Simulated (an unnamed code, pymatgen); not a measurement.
## Indexing a powder pattern

A single-phase powder gives the lines below with X-rays of λ = 0.2066 Å. Its formula is TiMnAg2S4.

Calculated pattern (pymatgen): kinematic powder X-ray diffraction, neutral independent atoms without anomalous dispersion, Lorentz-polarisation factor of an unpolarised beam without monochromator, isotropic B of 0.31 Å² (Ag), 0.37 Å² (Mn), 0.42 Å² (Ti) and 0.49 Å² (S). Listed are lines of intensity 0.1 or more between 2° and 7°.

| 2θ (°) | I |
| --- | --- |
| 2.108 | 6.4 |
| 3.044 | 9.0 |
| 3.703 | 100.0 |
| 4.216 | 5.8 |
| 4.306 | 10.4 |
| 4.794 | 8.3 |
| 4.928 | 0.1 |
| 5.201 | 5.4 |
| 6.028 | 42.1 |
| 6.090 | 20.9 |
| 6.326 | 1.5 |
| 6.445 | 1.9 |
| 6.810 | 2.3 |

Q: What are the crystal system, the lattice parameters and the possible space groups?

A cell with tetragonal axes accounts for every line: 1/d² = (h² + k²)/a² + l²/c². Least squares over the listed lines gives 1/a² = 0.033057 and 1/c² = 0.007925 Å⁻².

```
2θ (°)  1/d² obs  hkl  1/d² calc
 2.108   0.03171  002    0.03170
 3.044   0.06611  110    0.06611
 3.703   0.09783  112    0.09782
 4.216   0.12679  004    0.12681
 4.306   0.13226  200    0.13223
 4.794   0.16392  202    0.16393
 4.928   0.17321  211    0.17321
 5.201   0.19292  114    0.19292
 6.028   0.25908  204    0.25904
 6.090   0.26444  220    0.26446
 6.326   0.28531  006    0.28532
 6.445   0.29613  222    0.29616
 6.810   0.33058  310    0.33057
```

Cell: a = 5.500 Å, c = 11.233 Å; volume 339.8 Å³.

All indices obey h+k+l=2n, so the lattice is body-centred (I). The space group sets no further condition on zones or rows. Absences alone leave I4, I-4, I4/m, I422, I4mm, I-4m2, I-42m and I4/mmm; intensities must choose among them. The listed lines don't settle it: they also obey conditions that the true group lacks (for one, 0kl: l=2n), since the lines that break them are weak, overlapped or out of range. Groups such as I4cm, I-4c2 and I4/mcm, each with conditions of its own, can't be excluded from this list.

In the model, 2 formula units of TiMnAg2S4 fill the cell, 21.2 Å³ a site, density 4.37 g/cm³.

The pattern was computed from this structure, TiMnAg2S4, I-42m (no. 121):

| site | atom | x | y | z |
| --- | --- | --- | --- | --- |
| 4d | Ag | 0 | 1/2 | 1/4 |
| 2a | Mn | 0 | 0 | 0 |
| 2b | Ti | 1/2 | 1/2 | 0 |
| 8i | S | 0.7555 | 0.7555 | 0.3879 |

The structure is made up (other elements in a known structure type) and was relaxed with DFT (PBEsol) in that symmetry; it need not be stable.

Wall times of the underlying runs (TiMnAg2S4), all on 4 threads of AMD EPYC 9R14 (Zen 4), shared host:

| program | run | level | atoms | k-mesh | cutoff | wall time |
| --- | --- | --- | --- | --- | --- | --- |
| pymatgen | X-ray powder pattern | – | – | – | – | 2.5 s |
| unnamed code | cell relaxation | PBEsol, spin-polarised | 8 | 7×7×7 | 420 eV | 1.8 min |

[Logs are printed without paths, hosts, clocks, repeated set-up lines and the standing remarks that a program may print on its own settings, such as how far it seeks lower states.]

[A formula made up here can match a known compound.]
